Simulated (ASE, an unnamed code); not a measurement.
# Wall time against threads for twisted 2H-WTe2 alternating trilayer, 46.83° (171 atoms)

The cell holds 171 atoms: 57 W and 114 Te. Its edges and angles: a = 15.343 Å, b = 15.343 Å, c = 32.000 Å, α = 90.0°, β = 90.0°, γ = 120.0°. It derives from Te2W (2H-WTe2). 2H-WTe2 (a = 3.52 Å) under 2H-WTe2 (a = 3.52 Å), alternating trilayer, commensurate cell of 19 unit cells a layer, twist 46.83 deg; facing planes 3.66, 3.48 Å apart; 14 Å of vacuum; layers as built, displaced by a Gaussian of 0.01 Å. Regions: layer 1, 57 atoms (19 W and 38 Te); layer 2, 57 atoms (19 W and 38 Te); layer 3, 57 atoms (19 W and 38 Te). Vacuum lies along c.

Calculated with the unnamed code: Kohn-Sham DFT, PBE+D3(BJ), PAW (set soft_2), plane waves; cutoff 420 eV, Γ point, gaussian smearing of 0.025 eV. The same input ran on Arm Neoverse N1, host not shared.

| threads | wall time (s) |
| --- | --- |
| 8 | 443.6 |
| 16 | 229.8 |
| 32 | ? |
| 56 | 81.36 |

**Question.** Fit Amdahl's law to the rows given and interpolate to the withheld row.

**Working.**

Amdahl's form t = a + b/n is a line in u = 1/n, with a the part that threads don't shorten.

```
  u = 1/n  v = t (s)
    0.125     443.55
   0.0625     229.75
0.0178571      81.36
```

With n = 3: mean u = 0.0684524, mean v = 251.553, Σ(u − ū)² = 0.0057929, Σ(u − ū)(v − v̄) = 19.598. Slope b = 19.598 / 0.0057929 = 3383.0; intercept a = v̄ − b ū = 19.977.

At n = 32, t = a + b/n.

Prediction at 32: 125.7 s. The run gave 124.3 s, so the fit is high by 1.4 s (1.1 % of the value).

The fit puts 0.59 % of a one-thread run in the serial part. Among the rows given, the largest relative miss of the fit is at 56, by 0.97 s (1.2 %).

Limits: One timing a row.

[Logs are printed without paths, hosts, clocks, repeated set-up lines and the standing remarks that a program may print on its own settings, such as how far it seeks lower states.]

[Hosts, paths, dates, database ids (printed as entryN), source tags and the programs' standing remarks are cut or masked in the printed files.]
